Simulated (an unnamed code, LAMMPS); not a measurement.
# Structural relaxation of amorphous 75SiO2-25P2O5 (mol %) (112 atoms), part 2 of 4

Wanted: the relaxed structure of amorphous 75SiO2-25P2O5 (mol %) (112 atoms) and its electronic structure.

unnamed code; Kohn-Sham DFT, PBE, PAW (set soft_2), plane waves.

The cell: 21 Si, 14 P and 77 O. The quench rate of 50 K/ps far exceeds what a furnace or splat quench reaches. The network of bonds at the start is that of the classical potential that made the cell. Sampling is at Γ alone, for a cell whose shortest periodic width is 12 Å.

So far. Step 3 (Single point at the start): Neighbours are counted within 2.02 Å (O-Si), 1.98 Å (O-P).

**4. Cell and atoms relaxed**

Cell and atoms are freed together, to release stress as well as forces.

input.yaml

```yaml
crystal:
  lattice:
    - [11.7924, 0.0, 0.0]
    - [0.0, 11.7924, 0.0]
    - [0.0, 0.0, 11.7924]
  atoms:
    [... the 112 atom lines of step 3 ...]
kpoints:
  mp_grid: { grid: [1, 1, 1] }
hamiltonian:
  xc: pbe
scf:
  occupations: { method: fermi_dirac, width: 0.025 }
output:
  forces: true
relax:
  f_tol: 0.04
  max_steps: 250
  cell: {}
```

Run with:

```bash
> dft run input.yaml --threads 4 --pin off --max-ram 8192MiB --backend cpu --events-out ev --progress --plain --runs-dir out
```

The program printed:

```text
[...]
Crystal: 112 atoms, lattice volume = 1639.859 Å³
Basis set: ecut = 420 eV, 31967 PW (Γ), exchange–correlation on 160×160×160 points (8 copies of the dense FFT grid, shifted against one another)
Bands: 420, of which v1, the nominal top of the filled ones, is band 308 counted from 1 (307 counted from 0)
Symmetry: 1 space group operations
[...]
k-points: 1
[...]
SCF iter   1: F=—  HF=-67685.821788 eV  |F-HF|=—  |Δ(HF+E_count)|=         —  Δρ=5.99e-3  dr2=1.13e0  ethr=1.77e-3  ⟨swp⟩=7.0  Hψ=2214  notcnv=0  defer=81
[...]
SCF iter  11: F=-67685.417375 eV  HF=-67685.417375 eV  |F-HF|=1.55e-8  |Δ(HF+E_count)|=   3.08e-8  Δρ=1.04e-6  dr2=2.27e-8  ethr=1.62e-11  ⟨swp⟩=5.0  Hψ=1398  notcnv=0
SCF 1 converged in 11 iterations: F = -67685.417375 eV  dr2 = 2.27e-8
[...]
relax step   1: F+E_penalty+E_count = -67685.41737460 eV  Δ(F+E_penalty+E_count) = +0.000e0 eV  max|allowed force component| = 4.804e0 eV/Å  Δτ_max = 0.0000 Å  P = +0.647 GPa  Ω = 1639.859 Å³  (11 SCF iters, dr2 threshold 1.00e-7 eV, accepted)
[... from here on, the SCF cycles and remarks between the steps are left out ...]
relax step   2: F+E_penalty+E_count = -67689.05433914 eV  Δ(F+E_penalty+E_count) = -3.637e0 eV  max|allowed force component| = 3.986e0 eV/Å  Δτ_max = 0.1222 Å  P = +0.529 GPa  Ω = 1623.285 Å³  energy of the carried Pulay correction = +5.880e-2 eV  (7 SCF iters, dr2 threshold 1.12e-5 eV, accepted)
relax step   3: F+E_penalty+E_count = -67693.52867311 eV  Δ(F+E_penalty+E_count) = -4.474e0 eV  max|allowed force component| = 8.399e-1 eV/Å  Δτ_max = 0.1912 Å  P = +0.054 GPa  Ω = 1595.715 Å³  energy of the carried Pulay correction = +1.579e-1 eV  (8 SCF iters, dr2 threshold 1.12e-5 eV, accepted)
relax step   4: F+E_penalty+E_count = -67694.30694557 eV  Δ(F+E_penalty+E_count) = -7.783e-1 eV  max|allowed force component| = 6.953e-1 eV/Å  Δτ_max = 0.2000 Å  P = +0.162 GPa  Ω = 1584.042 Å³  energy of the carried Pulay correction = +2.004e-1 eV  (7 SCF iters, dr2 threshold 1.12e-5 eV, accepted)
relax step   5: F+E_penalty+E_count = -67694.95305796 eV  Δ(F+E_penalty+E_count) = -6.461e-1 eV  max|allowed force component| = 7.586e-1 eV/Å  Δτ_max = 0.1949 Å  P = -0.507 GPa  Ω = 1575.821 Å³  energy of the carried Pulay correction = +2.305e-1 eV  (8 SCF iters, dr2 threshold 1.12e-5 eV, accepted)
relax step   6: F+E_penalty+E_count = -67695.31371977 eV  Δ(F+E_penalty+E_count) = -3.607e-1 eV  max|allowed force component| = 3.736e-1 eV/Å  Δτ_max = 0.2000 Å  P = -0.157 GPa  Ω = 1570.358 Å³  energy of the carried Pulay correction = +2.506e-1 eV  (7 SCF iters, dr2 threshold 1.12e-5 eV, accepted)
relax step   7: F+E_penalty+E_count = -67695.62612436 eV  Δ(F+E_penalty+E_count) = -3.124e-1 eV  max|allowed force component| = 3.737e-1 eV/Å  Δτ_max = 0.2000 Å  P = +0.076 GPa  Ω = 1559.372 Å³  energy of the carried Pulay correction = +2.913e-1 eV  (8 SCF iters, dr2 threshold 8.72e-6 eV, accepted)
relax step   8: F+E_penalty+E_count = -67695.78710427 eV  Δ(F+E_penalty+E_count) = -1.610e-1 eV  max|allowed force component| = 2.088e-1 eV/Å  Δτ_max = 0.2000 Å  P = -0.081 GPa  Ω = 1560.183 Å³  energy of the carried Pulay correction = +2.883e-1 eV  (8 SCF iters, dr2 threshold 8.73e-6 eV, accepted)
relax step   9: F+E_penalty+E_count = -67695.82593340 eV  Δ(F+E_penalty+E_count) = -3.883e-2 eV  max|allowed force component| = 3.620e-1 eV/Å  Δτ_max = 0.0832 Å  P = +0.049 GPa  Ω = 1559.073 Å³  energy of the carried Pulay correction = +2.924e-1 eV  (8 SCF iters, dr2 threshold 2.72e-6 eV, accepted)
relax step  10: F+E_penalty+E_count = -67695.86674631 eV  Δ(F+E_penalty+E_count) = -4.081e-2 eV  max|allowed force component| = 1.813e-1 eV/Å  Δτ_max = 0.0367 Å  P = +0.024 GPa  Ω = 1557.980 Å³  energy of the carried Pulay correction = +2.964e-1 eV  (6 SCF iters, dr2 threshold 8.19e-6 eV, accepted)
relax step  11: F+E_penalty+E_count = -67695.89322606 eV  Δ(F+E_penalty+E_count) = -2.648e-2 eV  max|allowed force component| = 3.498e-1 eV/Å  Δτ_max = 0.2000 Å  P = -0.096 GPa  Ω = 1560.892 Å³  energy of the carried Pulay correction = +2.856e-1 eV  (8 SCF iters, dr2 threshold 2.05e-6 eV, accepted)
relax step  12: F+E_penalty+E_count = -67695.92464800 eV  Δ(F+E_penalty+E_count) = -3.142e-2 eV  max|allowed force component| = 2.595e-1 eV/Å  Δτ_max = 0.2000 Å  P = +0.132 GPa  Ω = 1554.701 Å³  energy of the carried Pulay correction = +3.086e-1 eV  (8 SCF iters, dr2 threshold 7.65e-6 eV, accepted)
relax step  13: F+E_penalty+E_count = -67695.95484067 eV  Δ(F+E_penalty+E_count) = -3.019e-2 eV  max|allowed force component| = 1.213e-1 eV/Å  Δτ_max = 0.0975 Å  P = -0.069 GPa  Ω = 1560.425 Å³  energy of the carried Pulay correction = +2.874e-1 eV  (8 SCF iters, dr2 threshold 4.21e-6 eV, accepted)
relax step  14: F+E_penalty+E_count = -67695.96370962 eV  Δ(F+E_penalty+E_count) = -8.869e-3 eV  max|allowed force component| = 5.883e-2 eV/Å  Δτ_max = 0.0292 Å  P = +0.013 GPa  Ω = 1559.125 Å³  energy of the carried Pulay correction = +2.922e-1 eV  (7 SCF iters, dr2 threshold 9.20e-7 eV, accepted)
relax step  15: F+E_penalty+E_count = -67695.94891830 eV  Δ(F+E_penalty+E_count) = +1.479e-2 eV  max|allowed force component| = 3.154e-1 eV/Å  Δτ_max = 0.0975 Å  P = +0.017 GPa  Ω = 1560.313 Å³  energy of the carried Pulay correction = +2.878e-1 eV  (9 SCF iters, dr2 threshold 2.16e-7 eV, rejected (line search))
relax step  16: F+E_penalty+E_count = -67695.96513865 eV  Δ(F+E_penalty+E_count) = -1.429e-3 eV  max|allowed force component| = 5.838e-2 eV/Å  Δτ_max = 0.0475 Å  P = -0.005 GPa  Ω = 1560.206 Å³  energy of the carried Pulay correction = +2.882e-1 eV  (11 SCF iters, accepted)
relax step  17: F+E_penalty+E_count = -67695.94870807 eV  Δ(F+E_penalty+E_count) = +1.643e-2 eV  max|allowed force component| = 2.388e-1 eV/Å  Δτ_max = 0.1000 Å  P = +0.006 GPa  Ω = 1559.351 Å³  energy of the carried Pulay correction = +2.913e-1 eV  (9 SCF iters, dr2 threshold 2.13e-7 eV, rejected (line search))
relax step  18: F+E_penalty+E_count = -67695.96593743 eV  Δ(F+E_penalty+E_count) = -7.988e-4 eV  max|allowed force component| = 2.084e-2 eV/Å  Δτ_max = 0.0321 Å  P = +0.006 GPa  Ω = 1560.511 Å³  energy of the carried Pulay correction = +2.870e-1 eV  (12 SCF iters, accepted)
relax step  19: F+E_penalty+E_count = -67695.82836407 eV  Δ(F+E_penalty+E_count) = +1.376e-1 eV  max|allowed force component| = 2.099e-2 eV/Å  Δτ_max = 0.0000 Å  P = -0.198 GPa  Ω = 1560.511 Å³  stress off target by 4.00e-1 GPa  SCF on the basis re-selected at this cell (its energy is not comparable with the rows above)  (7 SCF iters)
relax step  20: F+E_penalty+E_count = -67695.85565315 eV  Δ(F+E_penalty+E_count) = -2.729e-2 eV  max|allowed force component| = 4.857e-2 eV/Å  Δτ_max = 0.0220 Å  P = +0.137 GPa  Ω = 1554.514 Å³  energy of the carried Pulay correction = +2.176e-2 eV  (8 SCF iters, dr2 threshold 4.00e-7 eV, accepted)
relax step  21: F+E_penalty+E_count = -67695.85343678 eV  Δ(F+E_penalty+E_count) = +2.216e-3 eV  max|allowed force component| = 2.923e-2 eV/Å  Δτ_max = 0.0122 Å  P = +0.020 GPa  Ω = 1555.761 Å³  energy of the carried Pulay correction = +1.724e-2 eV  (7 SCF iters, dr2 threshold 1.47e-7 eV, accepted)
relax step  22: F+E_penalty+E_count = -67695.83792845 eV  Δ(F+E_penalty+E_count) = +1.551e-2 eV  max|allowed force component| = 2.924e-2 eV/Å  Δτ_max = 0.0000 Å  P = +0.006 GPa  Ω = 1555.761 Å³  stress off target by 1.12e-2 GPa  SCF on the basis re-selected at this cell (its energy is not comparable with the rows above)  (5 SCF iters)
[...]
SCF converged after 5 iterations
Free energy (F): -67695.837928 eV
[...]
Internal energy: -67695.837928 eV  (E = F + TS)
E sigma→0 (E₀):  -67695.837928 eV
Fermi energy:    5.169302 eV
[...]
--- Forces (eV/Å), atoms counted from 1 ---
  atom   1  Si    -0.00984474    -0.00595647     0.00321379
  atom   2  Si     0.00356954    -0.00995265     0.00851837
  atom   3  Si     0.01977982     0.01986925     0.01701004
  atom   4  Si     0.00046781    -0.00703596    -0.00132983
  atom   5  Si     0.01303837     0.01847862    -0.01012716
  atom   6  Si    -0.02210018    -0.00482499     0.01509650
  atom   7  Si     0.00138217     0.00226000     0.00545370
  atom   8  Si     0.00804841     0.00051787     0.01078115
  atom   9  Si    -0.00310466     0.00862941     0.00040321
  atom  10  Si     0.00582943     0.00324445     0.00686595
  atom  11  Si    -0.00296588     0.00501631    -0.00565917
  atom  12  Si     0.00507205    -0.00617689    -0.00314280
  atom  13  Si     0.01004047     0.00321532    -0.01393670
  atom  14  Si    -0.00109409    -0.00733445     0.00315571
[...]
atom 111  O      0.00155184     0.00000275    -0.00190323
  atom 112  O     -0.00641084     0.00226074    -0.00098676
  max |Σ_I F_I| component: 2.15e-5 eV/Å
--- Stress (GPa, compression-positive) ---
        0.006252      -0.004657       0.005118
       -0.004656       0.005431       0.005351
        0.005118       0.005350       0.005668
  P = ⅓ Tr σ = 0.0058 GPa (0.058 kbar)
--- Relaxed structure (20 steps of the walk, 18 accepted, 2 SCFs on fresh bases) ---
  F+E_penalty+E_count = -67695.83792845 eV   max|allowed force component| = 2.924e-2 eV/Å   (the final SCF, on the basis selected at the relaxed cell)
  cell:  # Å, volume = 1555.7607 Å³
    - [11.621754, 0.144685, 0.393105]
    - [0.144685, 11.727627, -0.076804]
    - [0.393105, -0.076804, 11.430226]
  atoms:
    - { symbol: Si, position: [0.932735, 0.656654, 0.158124] }
    - { symbol: Si, position: [0.081253, 0.00215771, 0.227356] }
    - { symbol: Si, position: [0.161703, 0.725895, 0.010803] }
    - { symbol: Si, position: [0.510979, 0.065148, 0.363537] }
[...]
- { symbol: O, position: [0.813359, 0.184758, 0.398674] }
```

Wall time 7.8 min (4 threads of Arm Neoverse V1, shared host); peak memory 2.1 GiB; 30 min of CPU time.

Step by step:

| step | energy less that of the first step (eV) | largest force component (eV/Å) | pressure (GPa) | volume (Å³) |
| --- | --- | --- | --- | --- |
| 1 | 0.0000 | 4.8035 | 0.65 | 1639.86 |
| 2 | -3.6370 | 3.9857 | 0.53 | 1623.29 |
| 3 | -8.1113 | 0.8399 | 0.05 | 1595.72 |
| 4 | -8.8896 | 0.6953 | 0.16 | 1584.04 |
| 5 | -9.5357 | 0.7586 | -0.51 | 1575.82 |
| 6 | -9.8963 | 0.3736 | -0.16 | 1570.36 |
| 7 | -10.2087 | 0.3737 | 0.08 | 1559.37 |
| 8 | -10.3697 | 0.2088 | -0.08 | 1560.18 |
| 9 | -10.4086 | 0.3620 | 0.05 | 1559.07 |
| 10 | -10.4494 | 0.1813 | 0.02 | 1557.98 |
| 11 | -10.4759 | 0.3498 | -0.10 | 1560.89 |
| 12 | -10.5073 | 0.2595 | 0.13 | 1554.70 |
| 13 | -10.5375 | 0.1213 | -0.07 | 1560.42 |
| 14 | -10.5463 | 0.0588 | 0.01 | 1559.13 |
| 15 | -10.5315 | 0.3154 | 0.02 | 1560.31 |
| 16 | -10.5478 | 0.0584 | 0.00 | 1560.21 |
| 17 | -10.5313 | 0.2388 | 0.01 | 1559.35 |
| 18 | -10.5486 | 0.0208 | 0.01 | 1560.51 |
| 19* | -10.4110 | 0.0210 | -0.20 | 1560.51 |
| 20 | -10.4383 | 0.0486 | 0.14 | 1554.51 |
| 21 | -10.4361 | 0.0292 | 0.02 | 1555.76 |
| 22* | -10.4206 | 0.0292 | 0.01 | 1555.76 |

Relaxation steps marked * repeat the geometry before them on a plane-wave basis chosen anew for their cell, so energy and pressure can jump there. Relaxation steps 15, 17 were tried and not accepted.

| cell as run | before | after | change |
| --- | --- | --- | --- |
| a (Å) | 11.792 | 11.629 | -1.4 % |
| b (Å) | 11.792 | 11.729 | -0.5 % |
| c (Å) | 11.792 | 11.437 | -3.0 % |
| α (°) | 90.00 | 90.74 | +0.8 % |
| β (°) | 90.00 | 86.10 | -4.3 % |
| γ (°) | 90.00 | 88.59 | -1.6 % |
| volume (Å³/atom) | 14.64 | 13.89 | -5.1 % |

The atoms that moved most (Å, as changes of fractional coordinates times the final cell):

| atom | dx | dy | dz | length |
| --- | --- | --- | --- | --- |
| O95 | 0.657 | 0.572 | -0.208 | 0.896 |
| O65 | -0.584 | -0.146 | 0.407 | 0.727 |
| O43 | -0.356 | -0.153 | 0.586 | 0.702 |
| O87 | 0.047 | -0.567 | 0.388 | 0.688 |
| O72 | 0.331 | 0.591 | 0.040 | 0.679 |
| O59 | -0.507 | -0.060 | 0.388 | 0.642 |
| O38 | -0.315 | 0.435 | -0.234 | 0.586 |
| O101 | -0.262 | -0.318 | 0.389 | 0.566 |

The relaxation changed the energy by -93.0 meV/atom, and atoms moved by 0.34 Å r.m.s., 0.90 Å at most.

**5. Structure statistics after relaxation**

Bonds before and after, by the cutoffs listed below:

| pair | bonds before | bonds after | mean before (Å) | mean after (Å) | spread before (Å) | spread after (Å) |
| --- | --- | --- | --- | --- | --- | --- |
| O-Si | 84 | 84 | 1.632 | 1.638 | 0.043 | 0.037 |
| O-P | 56 | 56 | 1.536 | 1.558 | 0.028 | 0.063 |

Density 2.41 g/cm³, 13.89 Å³ an atom.

g(r), total and by pair (bins of 0.2 Å):

| r (Å) | total | O-O | O-Si | O-P | Si-Si | Si-P | P-P |
| --- | --- | --- | --- | --- | --- | --- | --- |
| 1.40 | 0.55 | 0.00 | 0.00 | 3.17 | 0.00 | 0.00 | 0.00 |
| 1.60 | 4.58 | 0.00 | 11.10 | 10.02 | 0.00 | 0.00 | 0.00 |
| 1.80 | 0.26 | 0.00 | 0.90 | 0.18 | 0.00 | 0.00 | 0.00 |
| 2.00 | 0.00 | 0.00 | 0.00 | 0.00 | 0.00 | 0.00 | 0.00 |
| 2.20 | 0.00 | 0.00 | 0.00 | 0.00 | 0.00 | 0.00 | 0.00 |
| 2.40 | 0.36 | 0.72 | 0.06 | 0.00 | 0.00 | 0.00 | 0.00 |
| 2.60 | 2.30 | 4.84 | 0.05 | 0.00 | 0.00 | 0.00 | 0.00 |
| 2.80 | 0.77 | 1.42 | 0.10 | 0.07 | 0.34 | 1.03 | 0.00 |
| 3.00 | 0.69 | 0.56 | 0.21 | 0.00 | 3.43 | 3.71 | 4.81 |
| 3.20 | 0.79 | 0.69 | 0.38 | 0.77 | 3.92 | 2.11 | 0.00 |
| 3.40 | 0.62 | 0.58 | 0.76 | 0.89 | 0.00 | 0.00 | 0.00 |
| 3.60 | 1.05 | 0.80 | 1.42 | 1.74 | 0.00 | 0.16 | 0.00 |
| 3.80 | 1.03 | 0.57 | 1.87 | 1.48 | 0.19 | 0.29 | 0.00 |
| 4.00 | 1.19 | 0.67 | 1.84 | 1.90 | 0.17 | 1.04 | 0.78 |
| 4.20 | 1.21 | 0.83 | 1.83 | 1.64 | 1.29 | 0.35 | 0.36 |
| 4.40 | 0.89 | 1.00 | 0.83 | 0.74 | 0.71 | 0.65 | 1.33 |
| 4.60 | 1.01 | 1.20 | 0.78 | 0.68 | 0.80 | 1.29 | 2.41 |
| 4.80 | 1.19 | 1.44 | 0.75 | 0.67 | 1.71 | 2.27 | 2.17 |
| 5.00 | 1.17 | 1.50 | 0.57 | 0.76 | 2.13 | 1.77 | 1.51 |
| 5.20 | 1.15 | 1.30 | 0.82 | 0.83 | 1.45 | 2.02 | 1.62 |
| 5.40 | 0.85 | 0.89 | 0.80 | 0.85 | 0.77 | 0.79 | 0.65 |
| 5.60 | 0.94 | 0.77 | 1.07 | 1.25 | 0.90 | 0.82 | 0.81 |

Bonds by pair of elements; cutoffs follow the first minimum of g(r), held within bounds set by covalent radii, and pairs that aren't listed don't count as bonded:

| pair A-B | cutoff (Å) | bonds | mean length (Å) | spread (Å) | shortest (Å) | B about A | A about B |
| --- | --- | --- | --- | --- | --- | --- | --- |
| O-Si | 2.12 | 84 | 1.64 | 0.037 | 1.53 | 1.09 | 4 |
| O-P | 2.11 | 56 | 1.56 | 0.063 | 1.45 | 0.727 | 4 |

How many atoms have how many bonded neighbours:

| element | mean | 1 | 2 | 4 |
| --- | --- | --- | --- | --- |
| O | 1.82 | 14 | 63 | 0 |
| P | 4 | 0 | 0 | 14 |
| Si | 4 | 0 | 0 | 21 |

Bond angles, per cent of each kind in bins of 5°:

| angle (°) | O-Si-O | O-P-O | P-O-Si | Si-O-Si |
| --- | --- | --- | --- | --- |
| 90–95 | 0.0 | 1.2 | 0.0 | 0.0 |
| 95–100 | 3.2 | 3.6 | 0.0 | 0.0 |
| 100–105 | 15.1 | 20.2 | 0.0 | 0.0 |
| 105–110 | 39.7 | 35.7 | 0.0 | 0.0 |
| 110–115 | 27.8 | 21.4 | 0.0 | 0.0 |
| 115–120 | 8.7 | 13.1 | 3.3 | 0.0 |
| 120–125 | 5.6 | 3.6 | 10.0 | 3.9 |
| 125–130 | 0.0 | 1.2 | 3.3 | 3.9 |
| 130–135 | 0.0 | 0.0 | 10.0 | 23.1 |
| 135–140 | 0.0 | 0.0 | 26.7 | 3.9 |
| 140–145 | 0.0 | 0.0 | 6.7 | 15.4 |
| 145–150 | 0.0 | 0.0 | 10.0 | 7.7 |
| 150–155 | 0.0 | 0.0 | 6.7 | 15.4 |
| 155–160 | 0.0 | 0.0 | 6.7 | 19.2 |
| 160–165 | 0.0 | 0.0 | 10.0 | 0.0 |
| 165–170 | 0.0 | 0.0 | 6.7 | 7.7 |

Bond angles (no mean is given where the spread exceeds 20°):

| angle | count | mean (°) | spread (°) |
| --- | --- | --- | --- |
| O-Si-O | 126 | 109 | 5.1 |
| O-P-O | 84 | 109 | 6.2 |
| P-O-Si | 30 | 143 | 13.6 |
| Si-O-Si | 26 | 145 | 12.4 |
| P-O-P | 7 | 141 | 6.5 |

Oxygen atoms by the number of network formers (Si, P, Ge, B, Al, As, Ga) bound to them:

| network formers bound to O | O atoms | per cent |
| --- | --- | --- |
| 0 | 0 | 0 |
| 1 | 14 | 18.2 |
| 2 | 63 | 81.8 |

Network units: each former by its oxygen neighbours and how many of them bridge to another former:

| former | O neighbours | bridging O | atoms |
| --- | --- | --- | --- |
| Si | 4 | 3 | 2 |
| Si | 4 | 4 | 19 |
| P | 4 | 2 | 2 |
| P | 4 | 3 | 8 |
| P | 4 | 4 | 4 |

Bond length by coordination (bonds to H left out):

| element | coordination | atoms | mean bond length (Å) |
| --- | --- | --- | --- |
| O | 1 | 14 | 1.48 |
| O | 2 | 63 | 1.62 |

Rings of the network by King's shortest-path rule, up to 12 atoms, one path for each pair of neighbours; H, halogens, alkali and alkaline-earth atoms are left out:

| ring size (atoms) | rings | per network atom |
| --- | --- | --- |
| 6 | 1 | 0.009 |
| 8 | 1 | 0.009 |
| 10 | 9 | 0.08 |
| 12 | 12 | 0.107 |

First main peaks of g(r), for some of the pairs, lie near 2.6 Å (O-O), 1.6 Å (O-Si), 1.6 Å (O-P), 3.1 Å (Si-Si), 3.0 Å (Si-P) and 3.0 Å (P-P). With the cutoffs above, 82 % of O atoms have 2, all P atoms have 4 and all Si atoms have 4 bonded neighbours. The O-Si-O angle averages 109° with a spread of 5°. 82 % of the oxygens bridge two formers and 18 % are non-bridging. The commonest Si unit has 4 oxygens, 4 of them shared with other formers (19 of 21 atoms). Rings of 12 atoms are the most common (52 % of those counted); sizes run from 6 to 12, where the search stops.

(Continued in part 3 of 4.)

[Long decimals in the printed logs are rounded to 6 places.]

[Logs are printed without paths, hosts, clocks, repeated set-up lines and the standing remarks that a program may print on its own settings, such as how far it seeks lower states.]

[Hosts, paths, dates, database ids (printed as entryN), source tags and the programs' standing remarks are cut or masked in the printed files.]

[A walk said to have stopped at its limit may instead have ended on an SCF cycle that didn't converge.]
